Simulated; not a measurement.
Records of electronic-structure calculations.

```
! title: 3-layer 1T-SnSe2 (AB) in a perpendicular field
! method: plane-wave DFT, PBE-D3(BJ), built-in PAW (and 1 further level or step)
! program: unnamed code
! settings of one run: cutoff 420 eV, 12×12×1 k-mesh, smearing width 0.02585 eV, 3 layers, stack 3-layer 1T-SnSe2 (AB), PAW set soft 2
! cost: 12 runs, 23 min in all on 4 threads of Arm Neoverse V1, shared host (the runs of this entry)
! notes: The program’s warnings: xc potential rough in thin density. Semilocal functionals give gaps that are too small, and excitons are not included. Spin-orbit coupling is left out, which matters for the bands of elements this heavy.
! gap without field: 0.457 eV
! ionisation energy, upper face: 5.92 eV
! electron affinity, upper face: 5.47 eV
! equivalent conductor thickness, atoms held: 16.4 Å
CELL_PARAMETERS angstrom
3.82278 0.00000 0.00000
-1.91139 3.31063 0.00000
0.00000 0.00000 34.29978
ATOMIC_POSITIONS crystal
Se 0.66667 0.33333 0.26239
Sn 0.00000 0.00000 0.30902
Se 0.33333 0.66667 0.35562
Se 0.00000 0.00000 0.44403
Sn 0.33333 0.66667 0.49065
Se 0.66667 0.33333 0.53731
Se 0.66667 0.33333 0.64418
Sn 0.00000 0.00000 0.69090
Se 0.33333 0.66667 0.73761
```

[Logs are printed without paths, hosts, clocks, repeated set-up lines and the standing remarks that a program may print on its own settings, such as how far it seeks lower states.]

[Hosts, paths, dates, database ids (printed as entryN), source tags and the programs' standing remarks are cut or masked in the printed files.]

[Maps of the electrostatic potential energy from the program leave out the sawtooth potential of an applied field or a dipole correction, so their vacuum need not be flat; planar profiles and work functions include it.]
